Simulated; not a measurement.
**Surface bands of Au(100), 13 layers**

Wanted: the surface levels of Au(100), 13 layers, and its levels against the vacuum.

Method: plane-wave DFT, LDA, built-in PAW, in the first sound run; inputs show where later runs differ.

### Step 1. The structure

The cell holds 13 atoms: 13 Au. Cell: a = 2.885 Å, b = 2.885 Å, c = 42.480 Å, α = 90.0°, β = 90.0°, γ = 90.0°. Vacuum lies along c.

### Step 2. Relaxation

The structure is relaxed first, because levels and dipoles at a surface follow the positions of the outer atoms.

Input file input.yaml:

```yaml
crystal:
  lattice:
    - [2.8849956672, 0.0, 0.0]
    - [0.0, 2.8849956672, 0.0]
    - [0.0, 0.0, 42.48]
  atoms:
    - { symbol: Au, position: [0.0, 0.0, 0.2118644068] }
    - { symbol: Au, position: [0.5, 0.5, 0.2598870056] }
    - { symbol: Au, position: [0.0, 0.0, 0.3079096045] }
    - { symbol: Au, position: [0.5, 0.5, 0.3559322034] }
    - { symbol: Au, position: [0.0, 0.0, 0.4039548023] }
    - { symbol: Au, position: [0.5, 0.5, 0.4519774011] }
    - { symbol: Au, position: [0.0, 0.0, 0.5] }
    - { symbol: Au, position: [0.5, 0.5, 0.5480225989] }
    - { symbol: Au, position: [0.0, 0.0, 0.5960451977] }
    - { symbol: Au, position: [0.5, 0.5, 0.6440677966] }
    - { symbol: Au, position: [0.0, 0.0, 0.6920903955] }
    - { symbol: Au, position: [0.5, 0.5, 0.7401129944] }
    - { symbol: Au, position: [0.0, 0.0, 0.7881355932] }
kpoints:
  mp_grid: { grid: [14, 14, 1] }
hamiltonian:
  xc: lda
scf:
  occupations: { method: fermi_dirac, width: 0.1 }
  convergence: { dr2_threshold: 1.0e-08 }
efield:
  axis: 3
  dipole_correction: true
  ramp_position: 0.97
  ramp_width: 0.06
relax:
  f_tol: 0.01
  max_steps: 60
  constraints: [{ sites: [3, 4, 5, 6, 7, 8, 9] }]
output:
  write_potential: true
  write_density: true
  volumetric_format: npy
```

Run with:

```sh
$ dft run input.yaml --threads 4 --pin off --max-ram 12288MiB --backend cpu --events-out ev --progress --plain --runs-dir out
```

Numbers of over 12 decimals in the logs are rounded to 6 here.

Log:

```text
Engine: dft, x86_64-unknown-linux-gnu
Pseudopotentials: kind: paw
Pseudopotential: Au, paw, valence charge 19, recommended cutoff 420 eV (normal), Au.paw
Functional definition: SPW92
  exchange = slater_x
  correlation = pw_c
Crystal: 13 atoms, lattice volume = 353.570 Å³
Basis set: ecut = 420 eV, 6865 PW (Γ)
Bands: 149, of which v1, the nominal top of the filled ones, is band 124 counted from 1 (123 counted from 0)
Symmetry: 8 space group operations
k-points: 36 of 196
Non-local potential: Au, projectors of the file, l = 0: 3, l = 1: 2, l = 2: 2, l = 3: 1
PAW form: soft (Blöchl's): semilocal exchange-correlation on the pseudo side does not see the compensation charge
PAW frozen core: Au, regenerated for the run's functional, and the local potential with it (the file was generated under x = pbe(κ = 0.804, μ = 0.219515), c = pbe(β = 0.066725))
PAW one-centre angular grid: Au, 590 points (default); XC on 64 Gauss nodes
Initial density: superposition of atomic densities (neutral atoms: chi_scale 0, normalization atom), corrected by the library's trained network
Initial wavefunctions: pseudopotential atomic-orbital guess
Functional: x = slater, c = lda
SCF iter   1: F=—  HF=-167243.033370 eV  |F-HF|=—  |Δ(HF+E_count)|=         —  Δρ=7.89e-3  dr2=4.61e0  ethr=1.77e-3  p=0.000 e·Å  D=4.51e-13 V/Å  ΔV_dip=-0.00 eV  dr2_dipole=4.23e-8  V_vac-E_F(+/−)=4.85/4.85 eV  ⟨swp⟩=6.8  Hψ=21142  notcnv=0  defer=262
efield: sawtooth ramp at fractional position 0.9700 (set: `efield.ramp_position`, or a place that a band, a saddle search or an elastic batch's reference lends), width 0.0600; the density the first Hamiltonian is built on has a dipole p = 0.000 e·Å; the dipole correction subtracts the counter field D = 4.51e-13 V/Å, which shifts the + side's vacuum level by -0.00 eV against the − side's; the planar-averaged density in the ramp window peaks in size at 8.7e-6 e/Å³
preconditioner: auto → LDOS  [metal: Δε(μ)=0.007 eV  Ē_g=9.818 eV  σ=0.100 eV  W_gap=0.02  n_scr=110 (ndim 8)  ℏωp=23.6 eV  f_vac=0.355  D(μ)=4.02/eV (n_scr^D=18)  β→1.0]
SCF iter   2: F=—  HF=-167242.943400 eV  |F-HF|=—  |Δ(HF+E_count)|=   9.00e-2  Δρ=4.35e-3  dr2=7.53e-2  ethr=1.77e-3  p=0.000 e·Å  D=3.33e-6 V/Å  ΔV_dip=-0.00 eV  dr2_dipole=7.14e-8  V_vac-E_F(+/−)=5.56/5.56 eV  ⟨swp⟩=1.9  Hψ=6390  notcnv=0  defer=391
SCF iter   3: F=—  HF=-167242.932436 eV  |F-HF|=—  |Δ(HF+E_count)|=   1.10e-2  Δρ=2.44e-3  dr2=2.79e-2  ethr=3.05e-5  p=-0.000 e·Å  D=-1.78e-6 V/Å  ΔV_dip=0.00 eV  dr2_dipole=1.26e-13  V_vac-E_F(+/−)=5.40/5.40 eV  ⟨swp⟩=2.4  Hψ=9388  notcnv=0  defer=467
SCF iter   4: F=—  HF=-167242.925292 eV  |F-HF|=—  |Δ(HF+E_count)|=   7.14e-3  Δρ=2.35e-4  dr2=2.59e-4  ethr=1.13e-5  p=0.000 e·Å  D=3.82e-7 V/Å  ΔV_dip=-0.00 eV  dr2_dipole=6.77e-11  V_vac-E_F(+/−)=5.48/5.48 eV  ⟨swp⟩=2.6  Hψ=7965  notcnv=0  defer=467
SCF iter   5: F=—  HF=-167242.925167 eV  |F-HF|=—  |Δ(HF+E_count)|=   1.25e-4  Δρ=7.66e-5  dr2=3.40e-5  ethr=1.05e-7  p=-0.000 e·Å  D=-9.74e-8 V/Å  ΔV_dip=0.00 eV  dr2_dipole=6.73e-12  V_vac-E_F(+/−)=5.48/5.48 eV  ⟨swp⟩=3.0  Hψ=11257  notcnv=0  defer=467
SCF iter   6: F=—  HF=-167242.925147 eV  |F-HF|=—  |Δ(HF+E_count)|=   2.01e-5  Δρ=2.91e-5  dr2=5.02e-6  ethr=1.38e-8  p=-0.000 e·Å  D=-3.51e-8 V/Å  ΔV_dip=0.00 eV  dr2_dipole=3.00e-12  V_vac-E_F(+/−)=5.49/5.49 eV  ⟨swp⟩=2.2  Hψ=8272  notcnv=0  defer=467
SCF iter   7: F=—  HF=-167242.925077 eV  |F-HF|=—  |Δ(HF+E_count)|=   6.97e-5  Δρ=1.12e-5  dr2=7.42e-7  ethr=2.03e-9  p=-0.000 e·Å  D=-1.29e-8 V/Å  ΔV_dip=0.00 eV  dr2_dipole=5.35e-14  V_vac-E_F(+/−)=5.49/5.49 eV  ⟨swp⟩=2.3  Hψ=7644  notcnv=0  defer=414
SCF iter   8: F=—  HF=-167242.925077 eV  |F-HF|=—  |Δ(HF+E_count)|=   1.31e-7  Δρ=1.97e-6  dr2=1.73e-8  ethr=3.00e-10  p=-0.000 e·Å  D=-8.54e-9 V/Å  ΔV_dip=0.00 eV  dr2_dipole=4.75e-14  V_vac-E_F(+/−)=5.49/5.49 eV  ⟨swp⟩=2.1  Hψ=7709  notcnv=0  defer=393
SCF iter   9: F=-167242.925077 eV  HF=-167242.925077 eV  |F-HF|=2.33e-10  |Δ(HF+E_count)|=   1.54e-9  Δρ=5.17e-7  dr2=8.90e-10  ethr=4.05e-12  p=-0.000 e·Å  D=-6.86e-9 V/Å  ΔV_dip=0.00 eV  dr2_dipole=4.91e-13  V_vac-E_F(+/−)=5.49/5.49 eV  ⟨swp⟩=10.1  Hψ=36806  notcnv=0
SCF 1 converged in 9 iterations: F = -167242.925077 eV  dr2 = 8.90e-10
  greatest PAW one-centre occupation: 1.003 electrons in one spin orbital (limit 2), on the Au atom at site 10 (counted from 0), in its partial waves of l = 0
relax step   1: F+E_penalty+E_count = -167242.92507675 eV  Δ(F+E_penalty+E_count) = +0.000e0 eV  max|allowed force component| = 3.757e-1 eV/Å  Δτ_max = 0.0000 Å  (9 SCF iters, accepted)
Initial density: handed on by an earlier stage of this run
Initial wavefunctions: those handed on with the density
iter 1 solved again at ethr=1.29e-4 eV; its pass at ethr=3.10e-3 eV (dr2=3.19e-1 eV) is discarded
SCF iter   1: F=—  HF=-167243.019297 eV  |F-HF|=—  |Δ(HF+E_count)|=         —  Δρ=6.90e-3  dr2=2.49e-1  ethr=1.29e-4  p=-0.000 e·Å  D=-6.85e-9 V/Å  ΔV_dip=0.00 eV  dr2_dipole=2.54e-10  V_vac-E_F(+/−)=5.46/5.46 eV  ⟨swp⟩=2.0  Hψ=21119  notcnv=0  defer=413
efield: sawtooth ramp at fractional position 0.9700 (set: `efield.ramp_position`, or a place that a band, a saddle search or an elastic batch's reference lends), width 0.0600; the density the first Hamiltonian is built on has a dipole p = -0.000 e·Å; the dipole correction subtracts the counter field D = -6.85e-9 V/Å, which shifts the + side's vacuum level by +0.00 eV against the − side's; the planar-averaged density in the ramp window peaks in size at 5.6e-6 e/Å³
preconditioner: auto → LDOS  [metal: Δε(μ)=0.024 eV  Ē_g=10.046 eV  σ=0.100 eV  W_gap=0.06  n_scr=110 (ndim 8)  ℏωp=23.6 eV  f_vac=0.363  D(μ)=3.45/eV (n_scr^D=16)  β→1.0]
SCF iter   2: F=—  HF=-167243.032862 eV  |F-HF|=—  |Δ(HF+E_count)|=   1.36e-2  Δρ=5.90e-3  dr2=3.02e-1  ethr=1.01e-4  p=-0.000 e·Å  D=-4.41e-7 V/Å  ΔV_dip=0.00 eV  dr2_dipole=4.86e-10  V_vac-E_F(+/−)=5.72/5.72 eV  ⟨swp⟩=3.0  Hψ=8652  notcnv=0  defer=413
SCF iter   3: F=—  HF=-167242.971037 eV  |F-HF|=—  |Δ(HF+E_count)|=   6.18e-2  Δρ=9.13e-4  dr2=5.32e-3  ethr=1.01e-4  p=-0.000 e·Å  D=-1.75e-7 V/Å  ΔV_dip=0.00 eV  dr2_dipole=8.11e-11  V_vac-E_F(+/−)=5.44/5.44 eV  ⟨swp⟩=2.1  Hψ=8432  notcnv=0  defer=416
SCF iter   4: F=—  HF=-167242.970035 eV  |F-HF|=—  |Δ(HF+E_count)|=   1.00e-3  Δρ=2.88e-4  dr2=5.74e-4  ethr=2.16e-6  p=-0.000 e·Å  D=-1.01e-7 V/Å  ΔV_dip=0.00 eV  dr2_dipole=3.38e-13  V_vac-E_F(+/−)=5.44/5.44 eV  ⟨swp⟩=3.0  Hψ=9710  notcnv=0  defer=441
[...]
SCF iter   6: F=—  HF=-167242.980920 eV  |F-HF|=—  |Δ(HF+E_count)|=   4.02e-8  Δρ=3.71e-6  dr2=5.34e-8  ethr=2.09e-10  p=-0.000 e·Å  D=-3.96e-9 V/Å  ΔV_dip=0.00 eV  dr2_dipole=1.26e-13  V_vac-E_F(+/−)=5.45/5.45 eV  ⟨swp⟩=3.5  Hψ=11023  notcnv=0  defer=488
SCF iter   7: F=-167242.980920 eV  HF=-167242.980920 eV  |F-HF|=1.80e-9  |Δ(HF+E_count)|=   4.66e-9  Δρ=1.08e-6  dr2=2.61e-9  ethr=4.05e-12  p=-0.000 e·Å  D=-6.05e-9 V/Å  ΔV_dip=0.00 eV  dr2_dipole=5.45e-13  V_vac-E_F(+/−)=5.45/5.45 eV  ⟨swp⟩=10.4  Hψ=37012  notcnv=0
SCF 3 converged in 7 iterations: F = -167242.980920 eV  dr2 = 2.61e-9
relax step   3: F+E_penalty+E_count = -167242.98092017 eV  Δ(F+E_penalty+E_count) = -1.109e-2 eV  max|allowed force component| = 1.092e-2 eV/Å  Δτ_max = 0.0288 Å  (7 SCF iters, accepted)
SCF iter   1: F=—  HF=-167242.981100 eV  |F-HF|=—  |Δ(HF+E_count)|=         —  Δρ=1.96e-4  dr2=1.82e-4  ethr=1.48e-6  p=-0.000 e·Å  D=-6.05e-9 V/Å  ΔV_dip=0.00 eV  dr2_dipole=7.54e-15  V_vac-E_F(+/−)=5.45/5.45 eV  ⟨swp⟩=3.4  Hψ=9708  notcnv=0  defer=488
efield: sawtooth ramp at fractional position 0.9700 (set: `efield.ramp_position`, or a place that a band, a saddle search or an elastic batch's reference lends), width 0.0600; the density the first Hamiltonian is built on has a dipole p = -0.000 e·Å; the dipole correction subtracts the counter field D = -6.05e-9 V/Å, which shifts the + side's vacuum level by +0.00 eV against the − side's; the planar-averaged density in the ramp window peaks in size at 2.2e-6 e/Å³
preconditioner: auto → LDOS  [metal: Δε(μ)=0.017 eV  Ē_g=10.058 eV  σ=0.100 eV  W_gap=0.04  n_scr=110 (ndim 8)  ℏωp=23.6 eV  f_vac=0.363  D(μ)=3.44/eV (n_scr^D=16)  β→1.0]
SCF iter   2: F=—  HF=-167242.981067 eV  |F-HF|=—  |Δ(HF+E_count)|=   3.31e-5  Δρ=1.16e-4  dr2=1.73e-4  ethr=7.35e-8  p=0.000 e·Å  D=3.58e-8 V/Å  ΔV_dip=-0.00 eV  dr2_dipole=1.18e-13  V_vac-E_F(+/−)=5.45/5.45 eV  ⟨swp⟩=3.0  Hψ=10760  notcnv=0  defer=488
SCF iter   3: F=—  HF=-167242.981051 eV  |F-HF|=—  |Δ(HF+E_count)|=   1.60e-5  Δρ=2.60e-5  dr2=3.12e-6  ethr=6.99e-8  p=-0.000 e·Å  D=-8.93e-9 V/Å  ΔV_dip=0.00 eV  dr2_dipole=4.62e-12  V_vac-E_F(+/−)=5.45/5.45 eV  ⟨swp⟩=2.0  Hψ=7377  notcnv=0  defer=488
SCF iter   4: F=—  HF=-167242.980984 eV  |F-HF|=—  |Δ(HF+E_count)|=   6.74e-5  Δρ=7.59e-6  dr2=3.56e-7  ethr=1.27e-9  p=0.000 e·Å  D=6.67e-9 V/Å  ΔV_dip=-0.00 eV  dr2_dipole=8.57e-13  V_vac-E_F(+/−)=5.45/5.45 eV  ⟨swp⟩=3.0  Hψ=9956  notcnv=0  defer=488
SCF iter   5: F=—  HF=-167242.980983 eV  |F-HF|=—  |Δ(HF+E_count)|=   5.29e-8  Δρ=2.40e-6  dr2=3.04e-8  ethr=1.44e-10  p=-0.000 e·Å  D=-1.18e-9 V/Å  ΔV_dip=0.00 eV  dr2_dipole=2.40e-13  V_vac-E_F(+/−)=5.45/5.45 eV  ⟨swp⟩=2.0  Hψ=6997  notcnv=0  defer=488
SCF iter   6: F=-167242.980983 eV  HF=-167242.980983 eV  |F-HF|=2.91e-10  |Δ(HF+E_count)|=   4.74e-9  Δρ=4.50e-7  dr2=1.01e-9  ethr=4.05e-12  p=-0.000 e·Å  D=-3.47e-9 V/Å  ΔV_dip=0.00 eV  dr2_dipole=3.95e-14  V_vac-E_F(+/−)=5.45/5.45 eV  ⟨swp⟩=10.1  Hψ=36443  notcnv=0
SCF 4 converged in 6 iterations: F = -167242.980983 eV  dr2 = 1.01e-9
  greatest PAW one-centre occupation: 1.003 electrons in one spin orbital (limit 2), on the Au atom at site 4 (counted from 0), in its partial waves of l = 0
relax step   4: F+E_penalty+E_count = -167242.98098347 eV  Δ(F+E_penalty+E_count) = -6.331e-5 eV  max|allowed force component| = 5.212e-4 eV/Å  Δτ_max = 0.0039 Å  (6 SCF iters, accepted)
NSCF: frozen V_eff on 36 k-points
the band table was solved once a step of the walk had ended and its energy, with any forces and stress, was formed, with the checks that follow a solve (25289 applications of the Hamiltonian). They found nothing against the state; the energy, forces and stress were not computed again (output.eigenvalues in the input reference)
WARN: The output density's exchange-correlation potential varies sharply where the density is thin. Do not read a vacuum level from v_tot or v_xc, or from such a field of the output density. On a cell that repeats whose density bears no net charge and no dipole along the vacuum's axis use v_es (v_loc + v_h of the components); under efield.dipole_correction with no amplitude use v_es + v_field, which holds any externa [...]
SCF converged after 6 iterations
Free energy (F): -167242.980983 eV
Harris-Foulkes:  -167242.980983 eV  (|F-HF|=2.91e-10)
Internal energy: -167242.862916 eV  (E = F + TS)
E sigma→0 (E₀):  -167242.921950 eV
Entropy (-TS):   -0.118068 eV (-9.082 meV/atom)
Fermi energy:    10.643114 eV
Dipole field:    D = -0.000000 V/Å  (p = -0.000000 e·Å, saw-weighted, corrected)
Work function:   Φ+ = 5.4538 eV   Φ− = 5.4538 eV
Levels:          The Fermi level and band energies are counted from a zero that moves with the ramp; work functions are not
--- Per-component energies (eV) ---
  E_band       = -5150.514107
  E_kinetic    = 7866.438359
  E_local      = -709985.164115  (includes V_loc(G=0)·N_el)
  E_nonlocal   = 1058.437853
  E_hartree    = 352128.273186
  E_xc         = -2946.198844
  E_vxc        = -3573.796278  (∫ρ·V_xc dr)
  E_paw        = -122505.301823  (= ΣΔE_a)
  E_vpaw       = -4773.015823  (= ΣTr[D̂ρ^β])
  E_aug_tail   = 0.017555  (compensation charges beyond the density's cutoff)
  E_efield     = 0.000000  (sawtooth field / dipole correction)
  E_vefield    = -0.000000  (∫n·V_field dr)
  E_ewald      = 307133.839583
  E_core_change = 6.795330  (= ΣΔE_core)
  E_smearing   = -0.118068  (= −TS)
  E_closure    = 0.000000  (closes the sum)
  Σ components = -167242.980983   (vs F -167242.980983, Δ=0.00e0)
--- Forces (eV/Å), atoms counted from 1 ---
  atom   1  Au     0.00000000     0.00000000    -0.00024936
  atom   2  Au    -0.00000000     0.00000000    -0.00052122
  atom   3  Au    -0.00000000     0.00000000    -0.00017123
  atom   4  Au     0.00000000     0.00000000     0.23257396
  atom   5  Au     0.00000000     0.00000000     0.00755918
  atom   6  Au     0.00000000     0.00000000     0.00464381
  atom   7  Au     0.00000000     0.00000000    -0.00000004
  atom   8  Au    -0.00000000     0.00000000    -0.00464379
  atom   9  Au    -0.00000000     0.00000000    -0.00755918
  atom  10  Au    -0.00000000     0.00000000    -0.23257399
  atom  11  Au     0.00000000     0.00000000     0.00017123
  atom  12  Au     0.00000000     0.00000000     0.00052119
  atom  13  Au    -0.00000000     0.00000000     0.00024946
  max |Σ_I F_I| component: 2.04e-8 eV/Å
--- Band table (eV; the first three rows and the last of 36) ---
  k-point 0: bands = [... 120 lower, 8.7238, 8.8000, 8.8005, 8.9372, 8.9372, 9.0212, 9.0212, 9.4831, ... 21 higher]
  k-point 1: bands = [... 120 lower, 8.7043, 8.7281, 8.7386, 8.8259, 8.9685, 9.0074, 9.1698, 10.0122, ... 21 higher]
  k-point 2: bands = [... 120 lower, 8.6872, 8.7964, 8.8665, 8.9608, 8.9649, 9.1167, 9.9109, 10.8359, ... 21 higher]
  k-point 35: bands = [... 120 lower, 12.3204, 13.1324, 13.1324, 14.0519, 14.0519, 14.9770, 14.9770, 15.3026, ... 21 higher]
--- Relaxed structure (4 steps of the walk, 4 accepted, 0 SCFs on fresh bases) ---
  F+E_penalty+E_count = -167242.98098347 eV   max|allowed force component| = 5.212e-4 eV/Å
  atoms:
    - { symbol: Au, position: [0, 0.0, 0.216061] }
    - { symbol: Au, position: [0.500000, 0.500000, 0.262158] }
    - { symbol: Au, position: [0, 0.0, 0.309092] }
    - { symbol: Au, position: [0.500000, 0.500000, 0.355932] }
    - { symbol: Au, position: [0.0, 0.0, 0.4039548023] }
    - { symbol: Au, position: [0.500000, 0.500000, 0.451977] }
    - { symbol: Au, position: [0.0, 0.0, 0.5] }
    - { symbol: Au, position: [0.500000, 0.500000, 0.5480225989] }
    - { symbol: Au, position: [0.0, 0.0, 0.5960451977] }
    - { symbol: Au, position: [0.500000, 0.500000, 0.644068] }
    - { symbol: Au, position: [0, 0.0, 0.690908] }
    - { symbol: Au, position: [0.500000, 0.500000, 0.737842] }
    - { symbol: Au, position: [0, 0.0, 0.783939] }
```

Elapsed: 2.2 min, on 4 threads of Intel Xeon Platinum 8375C at 2.90GHz (Ice Lake), shared host; peak memory 2.1 GiB.

Step by step:

```
step  energy less that of the first step (eV)  largest force component (eV/Å)
   1                                   0.0000                          0.3757
   2                                  -0.0448                          0.2378
   3                                  -0.0558                          0.0109
   4                                  -0.0559                          0.0005
```

Forces are held to the 8 operations that the run works with; a distortion that breaks them can't arise in this run.

The atoms that moved most (Å):

```
atom     dx     dy      dz  length
Au13  0.000  0.000  -0.178   0.178
 Au1  0.000  0.000   0.178   0.178
Au12  0.000  0.000  -0.096   0.096
 Au2  0.000  0.000   0.096   0.096
Au11  0.000  0.000  -0.050   0.050
 Au3  0.000  0.000   0.050   0.050
```

Numbers from this step:

| Item | Value |
| --- | --- |
| energy at zero smearing | -167242.9219 eV |
| work function, upper face | 5.454 eV |

The relaxation took 4 steps and lowered the energy by 0.056 eV; the largest force on the free atoms ends at 5.2e-4 eV/Å.

The work function of the upper face is 5.45 eV.

[end of part 1 of 4]

[Logs are printed without paths, hosts, clocks, repeated set-up lines and the standing remarks that a program may print on its own settings, such as how far it seeks lower states.]

[Hosts, paths, dates, database ids (printed as entryN), source tags and the programs' standing remarks are cut or masked in the printed files.]

[Maps of the electrostatic potential energy from the program leave out the sawtooth potential of an applied field or a dipole correction, so their vacuum need not be flat; planar profiles and work functions include it.]
